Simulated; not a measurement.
# Structural relaxation of random alloy of the zinc-blende GaP-GaAs line, x = 0.625 (64 atoms)

Wanted: the relaxed structure of random alloy of the zinc-blende GaP-GaAs line, x = 0.625 (64 atoms) and its electronic structure.

Main program and level: unnamed code; Kohn-Sham DFT, PBE, PAW (set soft_2), plane waves.

Most raw output is cut from this account.

### 1. Starting point

The cell holds 64 atoms: 32 Ga, 20 As and 12 P. Its edges and angles: a = 11.320 Å, b = 11.320 Å, c = 11.320 Å, α = 90.0°, β = 90.0°, γ = 90.0°. It derives from GaP (zinc-blende GaP-GaAs) and GaAs, repeated 2×2×2. Zinc-blende GaP-GaAs: 64 atoms, 20 of 32 P sites given to As at random, cell and internal coordinates interpolated linearly between the end members (Vegard's rule); not relaxed, displaced by a Gaussian of 0.02 Å. Lattice constants are starting values near those of PBE.

Limits known from the start: The host structure and its lattice constant were typed by rule, without a check against the phase diagram. Only the Γ point is sampled in the main run, in a cell whose shortest periodic width is 11 Å.

### 2. Single point at the start

The forces at the start show how far the geometry lies from a minimum of this functional.

The input, input.yaml:

```yaml
crystal:
  lattice:
    - [11.32, 0.0, 0.0]
    - [0.0, 11.32, 0.0]
    - [0.0, 0.0, 11.32]
  atoms:
    - { symbol: Ga, position: [0.99926, 0.9999, 0.99623] }
    - { symbol: As, position: [0.1279, 0.12183, 0.12351] }
    - { symbol: Ga, position: [0.00089, 0.2478, 0.24813] }
    - { symbol: As, position: [0.12339, 0.37597, 0.37905] }
    - { symbol: Ga, position: [0.25007, 0.99802, 0.25095] }
    - { symbol: As, position: [0.37395, 0.12497, 0.37708] }
    - { symbol: Ga, position: [0.24868, 0.25002, 0.99845] }
    - { symbol: As, position: [0.37472, 0.37545, 0.12325] }
[... 52 atom lines left out ...]
    - { symbol: Ga, position: [0.75236, 0.50053, 0.7492] }
    - { symbol: As, position: [0.87591, 0.62647, 0.87611] }
    - { symbol: Ga, position: [0.74743, 0.7494, 0.50063] }
    - { symbol: As, position: [0.8761, 0.8767, 0.62634] }
kpoints:
  mp_grid: { grid: [1, 1, 1] }
hamiltonian:
  xc: pbe
scf:
  occupations: { method: fermi_dirac, width: 0.025 }
output:
  forces: true
```

The run is started by

```bash
dft run input.yaml --threads 4 --pin off --max-ram 8192MiB --backend cpu --events-out ev --progress --plain --runs-dir out
```

Wall time 48 s (4 threads of Intel Xeon at 2.50GHz (Skylake/Cascade Lake), shared host); peak memory 2.1 GiB; 1.8 min of CPU time.

The run gave:

```
free energy            : -227264.8082 eV
free energy per atom   : -3551.0126 eV/atom
SCF cycles             : 9
r.m.s. force component : 0.3348 eV/Å
longest force          : 1.051 eV/Å
Fermi energy           : 7.625 eV
```

The r.m.s. force component of 0.33 eV/Å sets the starting point.

Length of the force by element:

```
element  coordination  atoms  mean length of the force (eV/Å)  spread   least   most
     As           all     20                            0.479   0.190  0.0793  0.792
     Ga           all     32                            0.646   0.218   0.174   1.05
      P           all     12                            0.300   0.147   0.103  0.594
```

### 3. Cell and atoms relaxed

The cell is relaxed with the atoms, since the starting lattice needn't suit this functional.

Edit input.yaml of step 2 so:

```diff
@@ -15 +15,5 @@
   forces: true
+relax:
+  f_tol: 0.04
+  max_steps: 150
+  cell: {}
```

The job ended after 3.7 min (4 threads; peak memory 2.2 GiB; 7.5 min of CPU time).

Step by step:

```
step  energy less that of the first step (eV)  largest force component (eV/Å)  pressure (GPa)  volume (Å³)
   1                                   0.0000                          1.0238            0.15      1450.57
   2                                  -0.9179                          0.2154           -0.06      1450.51
   3                                  -0.9653                          0.0138           -0.01      1449.47
  4*                                  -0.9653                          0.0138           -0.01      1449.47
```

Relaxation steps marked * repeat the geometry before them on a plane-wave basis chosen anew for their cell, so energy and pressure can jump there.

```
     cell as run  before   after  change
           a (Å)  11.320  11.320  -0.0 %
           b (Å)  11.320  11.315  -0.0 %
           c (Å)  11.320  11.317  -0.0 %
volume (Å³/atom)   22.67   22.65  -0.1 %
```

The atoms that moved most (Å, as changes of fractional coordinates times the final cell):

```
atom      dx      dy      dz  length
Ga49  -0.102   0.018  -0.084   0.133
Ga47  -0.019  -0.097   0.042   0.107
Ga29   0.097   0.038  -0.022   0.107
Ga57  -0.087  -0.018   0.043   0.099
Ga55  -0.037   0.081  -0.043   0.098
Ga41   0.019  -0.017   0.089   0.092
Ga15   0.088   0.010   0.004   0.088
As36  -0.057  -0.064   0.018   0.087
```

The relaxation changed the energy by -15.1 meV/atom, and atoms moved by 0.062 Å r.m.s., 0.13 Å at most.

### 4. Local order after relaxation

Bonds before and after, by the cutoffs listed below:

```
 pair  bonds before  bonds after  mean before (Å)  mean after (Å)  spread before (Å)  spread after (Å)
Ga-As            80           80            2.452           2.475              0.031             0.009
 Ga-P            48           48            2.450           2.410              0.025             0.009
```

Density 4.70 g/cm³, 22.65 Å³ an atom.

g(r), total and by pair (bins of 0.2 Å):

```
r (Å)  total  Ga-Ga  Ga-As   Ga-P  As-As  As-P    P-P
 2.30   0.35   0.00   0.00   1.86   0.00  0.00   0.00
 2.50   5.64   0.00  11.74  10.45   0.00  0.00   0.00
 2.70   0.00   0.00   0.00   0.00   0.00  0.00   0.00
 2.90   0.00   0.00   0.00   0.00   0.00  0.00   0.00
 3.10   0.00   0.00   0.00   0.00   0.00  0.00   0.00
 3.30   0.00   0.00   0.00   0.00   0.00  0.00   0.00
 3.50   0.00   0.00   0.00   0.00   0.00  0.00   0.00
 3.70   0.00   0.00   0.00   0.00   0.00  0.00   0.00
 3.90   3.13   6.10   0.00   0.00   3.46  7.15  12.25
 4.10   3.62   7.41   0.00   0.00  10.30  5.80   2.47
 4.30   0.00   0.00   0.00   0.00   0.00  0.00   0.00
 4.50   0.19   0.00   0.26   0.57   0.00  0.00   0.00
 4.70   4.71   0.00   9.50   9.27   0.00  0.00   0.00
 4.90   0.02   0.00   0.08   0.00   0.00  0.00   0.00
 5.10   0.00   0.00   0.00   0.00   0.00  0.00   0.00
 5.30   0.00   0.00   0.00   0.00   0.00  0.00   0.00
 5.50   0.17   0.55   0.00   0.00   0.09  0.23   0.00
 5.70   1.51   2.79   0.00   0.00   2.97  3.67   2.49
 5.90   0.01   0.03   0.00   0.00   0.00  0.00   0.00
 6.10   2.10   0.00   4.08   4.39   0.00  0.00   0.00
 6.30   0.74   0.00   1.60   1.31   0.00  0.00   0.00
 6.50   0.00   0.00   0.00   0.00   0.00  0.00   0.00
 6.70   0.04   0.15   0.00   0.00   0.00  0.00   0.00
 6.90   4.18   7.76   0.00   0.00   8.62  9.54   8.04
 7.10   0.28   1.11   0.00   0.00   0.00  0.05   0.00
 7.30   2.23   0.00   4.58   4.27   0.00  0.00   0.00
 7.50   0.44   0.00   0.77   1.06   0.00  0.00   0.00
 7.70   0.00   0.00   0.00   0.00   0.00  0.00   0.00
```

Bonds by pair of elements; cutoffs follow the first minimum of g(r), held within bounds set by covalent radii, and pairs that aren't listed don't count as bonded:

```
pair A-B  cutoff (Å)  bonds  mean length (Å)  spread (Å)  shortest (Å)  B about A  A about B
   Ga-As        2.88     80             2.48       0.009          2.46        2.5          4
    Ga-P        2.83     48             2.41       0.009          2.39        1.5          4
```

How many atoms have how many bonded neighbours:

```
element  mean   4
     As     4  20
     Ga     4  32
      P     4  12
```

Bond angles (no mean is given where the spread exceeds 20°):

```
   angle  count  mean (°)  spread (°)
Ga-As-Ga    120       110         1.2
 As-Ga-P     86       110           1
As-Ga-As     77       109         1.1
 Ga-P-Ga     72       110           1
  P-Ga-P     29       111         1.3
```

Rings of the network by King's shortest-path rule, up to 12 atoms, one path for each pair of neighbours; H, halogens, alkali and alkaline-earth atoms are left out, and the last column divides by all other atoms, bonded or not:

```
ring size (atoms)  rings  per network atom
                6    126              1.97
```

First main peaks of g(r), for some of the pairs, lie near 4.00 Å (Ga-Ga), 2.48 Å (Ga-As), 2.42 Å (Ga-P), 4.02 Å (As-As), 4.00 Å (As-P) and 3.97 Å (P-P). By these cutoffs all As atoms have 4, all Ga atoms have 4 and all P atoms have 4 bonded neighbours. The Ga-As-Ga angle averages 110° with a spread of 1.2°. All rings counted have 6 atoms.

### 5. Single point at the relaxed geometry

The electronic structure is read at the final geometry, in a run of its own.

The input, input.yaml:

```yaml
crystal:
  lattice:
    - [11.31993, 0.00025, 0.00079]
    - [0.00025, 11.31471, 0.00014]
    - [0.00079, 0.00014, 11.31679]
  atoms:
    - { symbol: Ga, position: [0.00041, 0.99922, 0.99937] }
    - { symbol: As, position: [0.12633, 0.12278, 0.12614] }
    - { symbol: Ga, position: [0.99746, 0.24575, 0.25422] }
    - { symbol: As, position: [0.12548, 0.37459, 0.37518] }
    [... 54 atom lines left out ...]
    - { symbol: Ga, position: [0.49882, 0.75045, 0.75104] }
    - { symbol: P, position: [0.62063, 0.87583, 0.87416] }
    - { symbol: Ga, position: [0.74588, 0.50206, 0.74756] }
    - { symbol: As, position: [0.87397, 0.62581, 0.87529] }
    - { symbol: Ga, position: [0.74536, 0.74669, 0.50293] }
    - { symbol: As, position: [0.87281, 0.87589, 0.62432] }
kpoints:
  mp_grid: { grid: [1, 1, 1] }
hamiltonian:
  xc: pbe
scf:
  occupations: { method: fermi_dirac, width: 0.025 }
output:
  forces: true
  stress: true
  populations: true
  dos:
    method: { smearing: { sigma: 0.08 } }
    de: 0.05
    projected: { site_lists: { As: [As], Ga: [Ga], P: [P] } }
  eigenvalues: true
  write_density: true
  write_potential: true
  volumetric_format: npy
```

The job ended after 1.8 min (4 threads; peak memory 2.2 GiB; 3.3 min of CPU time).

Read from the output:

```
free energy                                      : -227265.7734 eV
free energy per atom                             : -3551.0277 eV/atom
SCF cycles                                       : 9
pressure                                         : -0.01008 GPa
r.m.s. force component                           : 0.0049 eV/Å
longest force                                    : 0.0152 eV/Å
Fermi energy                                     : 7.642 eV
gap (highest filled to lowest empty level) : 0.608 eV
spilling of the projection                       : 0.001734
```

Löwdin charges by element (they lack the spilled electrons, 0.021 e an atom on average):

```
element  coordination  atoms  mean charge (e)  spread    least     most
     As           all     20          -0.0452  0.0011  -0.0472  -0.0429
     Ga           all     32           0.0819  0.0042   0.0738   0.0913
      P           all     12          -0.0309  0.0013  -0.0326  -0.0284
```

Density of states as counts of states in windows of 1 eV (from the Fermi level), total and the larger projections:

```
from (eV)  to (eV)  total  Ga p  As p   P p  Ga s  As s   Ga d
      -18      -16    0.0   0.0   0.0   0.0   0.0   0.0    0.0
      -16      -15  178.4   0.3   0.3   0.3   0.1   0.9  176.0
      -15      -14  141.6   0.0   0.3   0.1   0.0   0.1  141.0
      -14      -13    0.0   0.0   0.0   0.0   0.0   0.0    0.0
      -13      -12    2.0   0.0   0.0   0.0   0.8   0.8    0.0
      -12      -11   32.6   6.8   0.7   0.4   5.8  14.1    0.8
      -11      -10   27.8   6.8   0.2   0.1   2.0   9.4    0.9
      -10       -9    1.6   0.5   0.0   0.0   0.0   0.2    0.1
       -9       -8    0.0   0.0   0.0   0.0   0.0   0.0    0.0
       -8       -7    2.8   0.0   0.6   0.7   1.5   0.0    0.0
       -7       -6   23.2   1.6   6.0   4.0  11.2   0.2    0.0
       -6       -5   23.9   2.3   5.9   3.9   8.7   1.7    0.1
       -5       -4   12.0   0.4   2.8   2.5   3.9   1.4    0.1
       -4       -3   48.6  17.8  17.3  11.4   1.2   0.2    0.2
       -3       -2   20.5   6.5   7.2   6.6   0.0   0.0    0.1
       -2       -1   54.9  14.7  26.9  12.6   0.0   0.0    0.3
       -1        0    6.0   0.7   3.6   1.5   0.0   0.0    0.1
        0        1   10.0   1.9   0.5   0.4   4.1   1.7    0.0
        1        2   24.0   9.0   3.3   2.1   5.2   1.2    0.1
        2        3   32.6  10.5   5.2   3.2   6.5   2.5    0.0
        3        4   11.8   6.1   1.4   1.3   1.2   0.3    0.0
        4        5   42.8  16.8   8.4   5.6   4.2   0.2    0.1
```

About 200 of the 776 electrons lie in deeper levels, below the stored range.

The levels nearest the highest filled one (over half full), pooled over k-points and spins:

```
level less the highest filled one (eV)  occupation
                                -0.980           2
                                -0.976           2
                                 -0.94           2
                               -0.0176           2
                               -0.0087           2
                                     0           2
                                 0.608           0
                                  1.05           0
                                  1.05           0
                                  1.06           0
                                  1.07           0
                                  1.50           0
```

Valence density in the ac plane at fractional y = 0.122, with atoms of As and P within 0.2 Å of it. It is the smooth field of the valence electrons, not physical close to the nuclei.

Ten steps, logarithmic in the rise over the least value, from '0' (0 e/Å³) to '9' (24 e/Å³), each cell a mean:
```
00000000011111110000000001122111
00000000012222210000000011356421
00000000122112210000000012599731
00000000112212210000000012488631
00000000012222210000000011233211
00000000001111100000000001111110
01112111000000000111111100000000
11355421000000001122222100000000
12589741000000001221122100000000
12479631000000001222222100000000
01234321000000001122221100000000
00111110000000000011111000000000
00000000011121110000000001111111
00000000013564210000000011222221
00000000125897310000000012211221
00000000124786310000000012221221
00000000012332110000000011222211
00000000001111100000000001111110
01112111000000000111111100000000
11356421000000001122222100000000
12589741000000001221122100000000
12478631000000001222122100000000
01233221000000000122221100000000
00111110000000000011111000000000
```
Columns run along a (11.3 Å), rows up along c (11.3 Å). Atoms in or near the plane, at fractional coordinates: As at (0.13, 0.13), As at (0.38, 0.38), As at (0.13, 0.62), P at (0.38, 0.87), P at (0.62, 0.12), P at (0.87, 0.38), P at (0.62, 0.63), As at (0.87, 0.88).

Electrostatic potential energy in the ac plane at fractional y = 0.122, with atoms of As and P within 0.2 Å of it. With pseudopotentials it is smooth inside the atoms' cores, unlike the true potential.

Ten even steps from '0' (-43 eV) to '9' (11 eV), each cell a mean:
```
99999999999888999999999999888899
99999999997324799999999998677679
99999999983000589999999997799868
99999999984001689999999997699769
99999999998656899999999999766789
99999999999999999999999999999999
99988899999999999998889999999999
98767679999999999862248999999999
97699968999999999720005999999999
98689868999999999830016999999999
99766789999999999986578999999999
99999999999999999999999999999999
99999999999888999999999999988899
99999999986776799999999998622479
99999999977999689999999997200059
99999999986898689999999998300169
99999999997667899999999999865789
99999999999999999999999999999999
99988899999999999998899999999999
98677679999999999863248999999999
97799868999999999820005999999999
98689768999999999830016999999999
99766789999999999986578999999999
99999999999999999999999999999999
```
Columns run along a (11.3 Å; values clipped at the 3rd and 97th percentile), rows up along c (11.3 Å). Atoms in or near the plane, at fractional coordinates: As at (0.13, 0.13), As at (0.38, 0.38), As at (0.13, 0.62), P at (0.38, 0.87), P at (0.62, 0.12), P at (0.87, 0.38), P at (0.62, 0.63), As at (0.87, 0.88).

Mean Löwdin charges: As -0.05, Ga +0.08, P -0.03 e. Charges this small depend on the projection, at times even in sign.

The surroundings of P38, picked at random, nearest first, numbered as they follow in the input and with coordinates relative to it.

```
atom      x      y      z  distance (Å)  bonds  Löwdin charge (e)
 P38   0.00   0.00   0.00          0.00      4              -0.03
 Ga3   1.40   1.39  -1.37          2.40      4               0.08
Ga37  -1.41  -1.34  -1.41          2.40      4               0.08
 Ga9   1.43  -1.40   1.33          2.41      4               0.09
Ga47  -1.41   1.34   1.42          2.41      4               0.08
As64  -0.01  -2.80   2.82          3.97      4              -0.05
As52  -2.83  -2.79   0.01          3.97      4              -0.05
As56   0.01  -2.80  -2.82          3.98      4              -0.05
As36  -2.82   2.82   0.02          3.99      4              -0.05
As48  -0.01   2.83   2.82          4.00      4              -0.04
As40   0.01   2.83  -2.82          4.00      4              -0.04
 P20   2.86  -2.81  -0.01          4.01      4              -0.03
 P34  -2.83  -0.01  -2.84          4.01      4              -0.03
 As2   2.86  -0.01  -2.82          4.02      4              -0.05
 P42  -2.84   0.00   2.84          4.02      4              -0.03
As10   2.87   0.00   2.82          4.02      4              -0.05
 As4   2.85   2.84   0.00          4.03      4              -0.04
```

The column of bonds counts only the pairs Ga-As within 2.88 Å, Ga-P within 2.83 Å; other neighbours, such as metal atoms beside each other in a compound, aren't counted, and periodic images can show an atom twice.

### 6. K-mesh 2×2×2

A denser mesh tests the sampling of the Brillouin zone.

Edit input.yaml of step 5 so:

```diff
@@ -8,3 +8,3 @@
 kpoints:
-  mp_grid: { grid: [1, 1, 1] }
+  mp_grid: { grid: [2, 2, 2] }
 hamiltonian:
@@ -22,4 +22 @@
   eigenvalues: true
-  write_density: true
-  write_potential: true
-  volumetric_format: npy
```

It took 12 min on 4 threads; peak memory 6.1 GiB; 28 min of CPU time.

The program notes that it cut back its work space to fit the memory limit.

Geometry and reference: those of the single point at the relaxed geometry.

Forces differ from those of the single point at the relaxed geometry by 11 meV/Å r.m.s.; the energy by -87 meV/atom, the pressure by -0.20 GPa and the gap by +0.015 eV. It took 12 min and 9 cycles; the reference's time can't be set against it, since the two runs asked for unlike analyses.

[end of part 1 of 2]

[Logs are printed without paths, hosts, clocks, repeated set-up lines and the standing remarks that a program may print on its own settings, such as how far it seeks lower states.]

[Hosts, paths, dates, database ids (printed as entryN), source tags and the programs' standing remarks are cut or masked in the printed files.]
